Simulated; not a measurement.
# Relaxing random alloy of the diamond Si-Ge line, x = 0.25 (64 atoms)

Wanted: the relaxed structure of random alloy of the diamond Si-Ge line, x = 0.25 (64 atoms) and its electronic structure.

Method: Kohn-Sham DFT, PBE, PAW (set soft_2), plane waves.

This is a report of a sequence of runs, with the program logs left out and the cost of each run kept.

## (1) Set-up

The cell holds 64 atoms: 48 Si and 16 Ge. Its edges and angles: a = 11.084 Å, b = 11.084 Å, c = 11.084 Å, α = 90.0°, β = 90.0°, γ = 90.0°. It derives from Si and Ge (diamond Si-Ge), repeated 2×2×2. Diamond Si-Ge: 64 atoms, 16 of 64 Si sites given to Ge at random, cell and internal coordinates interpolated linearly between the end members (Vegard's rule); not relaxed, displaced by a Gaussian of 0.02 Å. Lattice constants are starting values near those of PBE.

What the set-up can't give: The host structure and its lattice constant were typed by rule, without a check against the phase diagram. Only the Γ point is sampled in the main run, in a cell whose shortest periodic width is 11 Å.

## (2) Single point at the start

The forces at the start show how far the geometry lies from a minimum of this functional.

input.yaml

```yaml
crystal:
  lattice:
    - [11.0835, 0.0, 0.0]
    - [0.0, 11.0835, 0.0]
    - [0.0, 0.0, 11.0835]
  atoms:
    - { symbol: Si, position: [0.99925, 0.9999, 0.99615] }
    - { symbol: Ge, position: [0.12796, 0.12176, 0.12348] }
    - { symbol: Ge, position: [0.00091, 0.24775, 0.24809] }
    - { symbol: Si, position: [0.12336, 0.376, 0.37914] }
    - { symbol: Si, position: [0.25007, 0.99798, 0.25097] }
    - { symbol: Ge, position: [0.37392, 0.12497, 0.37712] }
    - { symbol: Si, position: [0.24865, 0.25002, 0.99842] }
    - { symbol: Ge, position: [0.37472, 0.37546, 0.12322] }
[... 52 atom lines left out ...]
    - { symbol: Si, position: [0.75241, 0.50055, 0.74918] }
    - { symbol: Si, position: [0.87593, 0.6265, 0.87614] }
    - { symbol: Si, position: [0.74738, 0.74939, 0.50065] }
    - { symbol: Si, position: [0.87612, 0.87673, 0.62637] }
kpoints:
  mp_grid: { grid: [1, 1, 1] }
hamiltonian:
  xc: pbe
scf:
  occupations: { method: fermi_dirac, width: 0.025 }
output:
  forces: true
```

Run with:

```
dft run input.yaml --threads 4 --pin off --max-ram 8192MiB --backend cpu --events-out ev --progress --plain --runs-dir out
```

Wall time 8.8 s (4 threads of Arm Neoverse V1, shared host); peak memory 1.4 GiB; 34 s of CPU time.

The run gave:

| Property | Result |
| --- | --- |
| free energy | -99229.9188 eV |
| free energy per atom | -1550.4675 eV/atom |
| SCF cycles | 8 |
| r.m.s. force component | 0.3637 eV/Å |
| longest force | 1.077 eV/Å |
| Fermi energy | 6.95 eV |

The r.m.s. force component of 0.36 eV/Å sets the starting point.

Length of the force by element and coordination:

```csv
element,coordination,atoms,mean length of the force (eV/Å),spread,least,most
Ge,all,16,0.612,0.246,0.236,1.02
Si,all,48,0.584,0.208,0.215,1.08
```

## (3) Cell and atoms relaxed

Cell and atoms are freed together, to release stress as well as forces.

input.yaml: that of step 2 with these lines changed.

```diff
@@ -15 +15,5 @@
   forces: true
+relax:
+  f_tol: 0.04
+  max_steps: 150
+  cell: {}
```

The job ended after 43 s (4 threads; peak memory 1.4 GiB; 2.8 min of CPU time).

Relaxation path:

```csv
step,energy less that of the first step (eV),largest force component (eV/Å),pressure (GPa),volume (Å³)
1,0.0000,0.9702,0.32,1361.54
2,-0.8225,0.2127,0.05,1364.07
3,-0.8680,0.0150,0.01,1364.69
4,-0.8685,0.0020,0.00,1364.92
5*,-0.8685,0.0020,0.00,1364.92
```

Relaxation steps marked * repeat the geometry before them on a plane-wave basis chosen anew for their cell, so energy and pressure can jump there.

```csv
cell as run,before,after,change
a (Å),11.084,11.092,+0.1 %
b (Å),11.084,11.092,+0.1 %
c (Å),11.084,11.094,+0.1 %
volume (Å³/atom),21.27,21.33,+0.2 %
```

The atoms that moved most (Å, as changes of fractional coordinates times the final cell):

```csv
atom,dx,dy,dz,length
Si52,0.075,-0.054,-0.035,0.099
Si22,0.018,0.082,0.035,0.091
Si64,0.011,-0.070,-0.047,0.085
Si34,0.079,-0.022,0.011,0.083
Ge6,0.010,-0.023,-0.079,0.083
Ge45,0.043,-0.067,0.011,0.081
Si57,-0.064,0.039,-0.020,0.078
Ge3,-0.047,0.034,0.042,0.072
```

The relaxation changed the energy by -13.6 meV/atom, and atoms moved by 0.053 Å r.m.s., 0.099 Å at most.

## (4) Distances and neighbours after relaxation

Bonds before and after, by the cutoffs listed below:

```csv
pair,bonds before,bonds after,mean before (Å),mean after (Å),spread before (Å),spread after (Å)
Si-Si,73,73,2.397,2.381,0.028,0.008
Si-Ge,46,46,2.403,2.422,0.029,0.007
Ge-Ge,9,9,2.406,2.467,0.024,0.011
```

Density 3.05 g/cm³, 21.33 Å³ an atom.

Pair distribution functions g(r), in bins of 0.2 Å:

```csv
r (Å),total,Si-Si,Si-Ge,Ge-Ge
2.30,3.43,6.10,0.00,0.00
2.50,2.46,0.00,5.55,6.25
2.70,0.00,0.00,0.00,0.00
2.90,0.00,0.00,0.00,0.00
3.10,0.00,0.00,0.00,0.00
3.30,0.00,0.00,0.00,0.00
3.50,0.00,0.00,0.00,0.00
3.70,0.00,0.00,0.00,0.00
3.90,6.36,6.58,6.07,6.05
4.10,0.26,0.09,0.44,0.79
4.30,0.00,0.00,0.00,0.00
4.50,2.46,2.64,2.28,1.84
4.70,2.36,2.26,2.27,3.75
4.90,0.00,0.00,0.00,0.00
5.10,0.00,0.00,0.00,0.00
5.30,0.00,0.00,0.00,0.00
5.50,1.50,1.52,1.55,0.97
5.70,0.16,0.07,0.29,0.13
5.90,0.33,0.44,0.22,0.00
6.10,2.46,2.30,2.72,2.30
6.30,0.00,0.00,0.00,0.00
6.50,0.00,0.00,0.00,0.00
6.70,2.65,2.71,2.67,1.95
6.90,1.77,1.64,1.93,1.91
7.10,1.16,1.17,1.07,1.66
7.30,1.45,1.47,1.48,1.14
7.50,0.00,0.00,0.00,0.00
7.70,0.29,0.27,0.34,0.21
```

Bonds by pair of elements; cutoffs follow the first minimum of g(r), held within bounds set by covalent radii, and pairs that aren't listed don't count as bonded:

```csv
pair A-B,cutoff (Å),bonds,mean length (Å),spread (Å),shortest (Å),B about A,A about B
Si-Si,2.77,73,2.38,0.008,2.36,3.04,3.04
Si-Ge,2.83,46,2.42,0.007,2.40,0.958,2.88
Ge-Ge,2.88,9,2.47,0.011,2.46,1.12,1.12
```

How many atoms have how many bonded neighbours:

```csv
element,mean,4
Ge,4,16
Si,4,48
```

Bond angles, per cent of each kind in bins of 5°:

```csv
angle (°),Si-Si-Si,Ge-Si-Si,Si-Ge-Si,Ge-Ge-Si,Ge-Si-Ge
105–110,60.1,87.3,55.1,92.5,94.4
110–115,39.9,12.7,44.9,7.5,5.6
```

Bond angles (no mean is given where the spread exceeds 20°):

```csv
angle,count,mean (°),spread (°)
Si-Si-Si,168,110,0.9
Ge-Si-Si,102,109,0.8
Si-Ge-Si,49,110,0.9
Ge-Ge-Si,40,109,0.9
Ge-Si-Ge,18,108,0.9
```

Rings of the network by King's shortest-path rule, up to 12 atoms, one path for each pair of neighbours; H, halogens, alkali and alkaline-earth atoms are left out:

```csv
ring size (atoms),rings,per network atom
6,128,2
```

With the cutoffs above, all Ge atoms have 4 and all Si atoms have 4 bonded neighbours. The Si-Si-Si angle averages 110° with a spread of 0.9°. All rings counted have 6 atoms.

## (5) Single point at the relaxed geometry

One more single point at the end of the walk gives the fuller output and checks the residual forces.

input.yaml

```yaml
crystal:
  lattice:
    - [11.09234, 0.00048, -0.00028]
    - [0.00048, 11.09199, -0.0007]
    - [-0.00028, -0.0007, 11.09363]
  atoms:
    - { symbol: Si, position: [2.0e-05, 0.9951, 0.00026] }
    - { symbol: Ge, position: [0.12663, 0.12181, 0.12301] }
    - { symbol: Ge, position: [0.99663, 0.25081, 0.25185] }
    - { symbol: Si, position: [0.121, 0.37884, 0.37709] }
    [... 54 atom lines left out ...]
    - { symbol: Si, position: [0.50135, 0.7499, 0.7488] }
    - { symbol: Si, position: [0.62466, 0.87045, 0.8757] }
    - { symbol: Si, position: [0.74952, 0.50022, 0.74938] }
    - { symbol: Si, position: [0.87288, 0.62692, 0.87241] }
    - { symbol: Si, position: [0.75122, 0.74806, 0.49875] }
    - { symbol: Si, position: [0.87709, 0.87044, 0.62209] }
kpoints:
  mp_grid: { grid: [1, 1, 1] }
hamiltonian:
  xc: pbe
scf:
  occupations: { method: fermi_dirac, width: 0.025 }
output:
  forces: true
  stress: true
  populations: true
  dos:
    method: { smearing: { sigma: 0.08 } }
    de: 0.05
    projected: { site_lists: { Ge: [Ge], Si: [Si] } }
  eigenvalues: true
  write_density: true
  write_potential: true
  volumetric_format: npy
```

Wall time 16 s (4 threads); peak memory 1.4 GiB; 63 s of CPU time.

The run gave:

```yaml
free_energy: -99230.7873 eV
free_energy_per_atom: -1550.4811 eV/atom
scf_cycles: 8
pressure: 0.001628 GPa
r_m_s_force_component: 0.00071 eV/Å
longest_force: 0.00277 eV/Å
fermi_energy: 6.897 eV
spacing_of_highest_filled_and_lowest_empty_level: 0.6193 eV
spilling_of_the_projection: 0.00491
```

Löwdin charges by element and coordination (they lack the spilled electrons, 0.032 e an atom on average):

```csv
element,coordination,atoms,mean charge (e),spread,least,most
Ge,all,16,-0.0296,0.0166,-0.0528,0.0099
Si,all,48,0.0524,0.0172,0.0298,0.0943
```

Charge against the make-up of the first shell:

```csv
Si neighbours of Si,atoms,mean charge (e)
1,2,0.094
2,12,0.072
3,16,0.053
4,18,0.034
```

Density of states as counts of states in windows of 1 eV (from the Fermi level), total and the larger projections:

```csv
from (eV),to (eV),total,Si p,Ge p,Si s,Ge s
-10,-9,1.4,0.2,0.1,1.0,0.1
-9,-8,34.3,9.8,2.9,15.6,5.8
-8,-7,9.7,4.6,1.6,2.9,0.4
-7,-6,11.8,5.0,1.1,3.8,1.8
-6,-5,12.2,4.8,1.7,4.9,0.6
-5,-4,44.5,31.0,7.1,4.5,1.4
-4,-3,27.5,17.8,8.2,1.2,0.2
-3,-2,24.0,18.2,5.6,0.0,0.0
-2,-1,40.0,28.5,11.1,0.0,0.0
-1,0,6.0,4.0,1.8,0.0,0.0
0,1,31.8,13.2,3.8,8.5,3.2
1,2,18.7,8.7,2.2,3.9,1.7
2,3,28.1,12.7,4.2,4.1,0.8
3,4,30.4,14.6,4.3,0.5,0.2
```

Between -25 and -10 eV lie 205 more states.

The levels nearest the highest filled one (over half full), pooled over k-points and spins:

```csv
level less the highest filled one (eV),occupation
-1.16,2
-1.13,2
-1.08,2
-0.0186,2
-0.0133,2
0,2
0.619,0
0.632,0
0.679,0
0.706,0
0.773,0
0.782,0
```

Electrostatic potential energy in the ac plane at fractional y = 0.122, with atoms of Ge and Si within 0.2 Å of it. With pseudopotentials it is smooth inside the atoms' cores, unlike the true potential.

Values in eV, 13 rows by 16 columns, each cell a mean:
```
  8   9   9   9   6  -5  -8   5   8   9   9   9   6  -6 -10   3
  9  10  10   9   2 -31 -36  -5   9  10  10   9   2 -26 -32  -6
  8   9   9   9   6  -7 -11   4   8   9   9   9   6  -4  -7   4
  7   0  -1   6   8   9   9   8   7   1  -1   6   8   9   9   9
  1 -26 -30  -3   9  10  10   9   2 -25 -30  -5   9  10  10   9
  4 -13 -16   2   9  10  10   9   5 -12 -17   1   9   9  10   9
  8   8   8   8   8   6   6   7   8   8   8   8   8   5   5   7
  9  10  10   9   4 -18 -23  -1   9  10  10   9   3 -24 -29  -1
  9  10  10   9   3 -22 -27  -3   9  10  10   9   3 -23 -27  -1
  8   8   8   8   7   5   3   7   8   8   8   8   7   6   5   7
  5 -11 -16   1   8  10  10   9   5 -14 -21   0   8   9  10   9
  3 -25 -31  -6   9  10  10   9   4 -27 -35  -6   9  10  10   9
  7   1  -2   6   8   9   9   8   7   2   0   6   8   9   9   8
```
Columns run along a (11.1 Å; values clipped at the 3rd and 97th percentile), rows up along c (11.1 Å). Atoms in or near the plane, at fractional coordinates: Ge at (0.13, 0.12), Ge at (0.37, 0.37), Ge at (0.12, 0.63), Si at (0.37, 0.87), Si at (0.63, 0.13), Si at (0.87, 0.38), Ge at (0.63, 0.63), Ge at (0.88, 0.88).

Valence density in the ac plane at fractional y = 0.122, with atoms of Ge and Si within 0.2 Å of it. It is the smooth field of the valence electrons, not physical close to the nuclei.

Ten steps, logarithmic in the rise over the least value, from '_' (0 e/Å³) to '@' (35 e/Å³), each cell a mean:
```
__________________............____________________..........__
__________________............__________________..::==++==::..
________________......____....__________________..--%%@@##--..
________________......____....__________________..::**##++::..
__________________............__________________....::::::..__
______________________________________________________________
__............____________________..........__________________
__..::++++::..__________________....--++==::..________________
__..++@@@@++::..________________..::##@@%%--..________________
__..==####==..__________________..::++%%**--..________________
__....::::....____________________..::::::....________________
______________________________________________________________
____________________........______________________..........__
__________________..::====::..__________________..............
________________..::++@@%%==..__________________....____......
________________..::++%%%%==..__________________......__......
__________________..::----::..__________________............__
____________________........__________________________________
____..........____________________............________________
__..::====--..__________________..............________________
__..==%%@@**::..________________......____....________________
__..--##%%++::..________________......__......________________
__....::--::..____________________............________________
______......__________________________________________________
```
Columns run along a (11.1 Å), rows up along c (11.1 Å). Atoms in or near the plane, at fractional coordinates: Ge at (0.13, 0.12), Ge at (0.37, 0.37), Ge at (0.12, 0.63), Si at (0.37, 0.87), Si at (0.63, 0.13), Si at (0.87, 0.38), Ge at (0.63, 0.63), Ge at (0.88, 0.88).

Mean Löwdin charges: Ge -0.03, Si +0.05 e (they miss 0.49 % of the electrons, so they add up to more than the cell's charge). Charges this small depend on the projection, at times even in sign. The charge on Si changes by -0.019 e for each Si neighbour that takes the place of another kind, on average. The largest share in the top eV of filled states is Si p (67 % of the projected weight), and in the lowest eV of empty states Si p (46 % of the projected weight).

A closer look about Si35, whose charge lies farthest from its element's mean: 10 atoms, nearest first, numbered in the order of the input, with positions taken from that point.

```csv
atom,x,y,z,distance (Å),bonds,Löwdin charge (e)
Si35,0.00,0.00,0.00,0.00,4,0.09
Si34,1.38,-1.36,-1.34,2.36,4,0.05
Ge6,-1.43,-1.39,1.35,2.41,4,-0.02
Ge8,-1.40,1.39,-1.40,2.42,4,-0.03
Ge36,1.37,1.42,1.41,2.43,4,-0.05
Si39,2.71,0.05,-2.72,3.84,4,0.05
Ge33,-0.04,-2.76,-2.74,3.89,4,-0.05
Si37,2.74,-2.76,0.03,3.89,4,0.03
Si49,0.02,2.81,-2.75,3.93,4,0.07
Si53,2.75,2.83,0.01,3.95,4,0.05
```

## (6) K-mesh 2×2×2

Large cells are often run on few k-points; this run checks whether the reference had enough.

input.yaml: that of step 5 with these lines changed.

```diff
@@ -8,3 +8,3 @@
 kpoints:
-  mp_grid: { grid: [1, 1, 1] }
+  mp_grid: { grid: [2, 2, 2] }
 hamiltonian:
@@ -22,4 +22 @@
   eigenvalues: true
-  write_density: true
-  write_potential: true
-  volumetric_format: npy
```

It took 2.4 min on 4 threads; peak memory 6.2 GiB.

The program notes that it cut back its work space to fit the memory limit.

Geometry and reference: those of the single point at the relaxed geometry.

Forces differ from those of the single point at the relaxed geometry by 11 meV/Å r.m.s.; the energy by -107 meV/atom, the pressure by -0.55 GPa and the gap by -0.035 eV. It took roughly 8.7 times the reference's time (one timing each, with unlike analyses asked), in 8 cycles against 8.

(Part 1 of 2 ends here.)

[Long decimals in the printed logs are rounded to 6 places.]

[Logs are printed without paths, hosts, clocks, repeated set-up lines and the standing remarks that a program may print on its own settings, such as how far it seeks lower states.]

[Hosts, paths, dates, database ids (printed as entryN), source tags and the programs' standing remarks are cut or masked in the printed files.]

[A walk said to have stopped at its limit may instead have ended on an SCF cycle that didn't converge.]
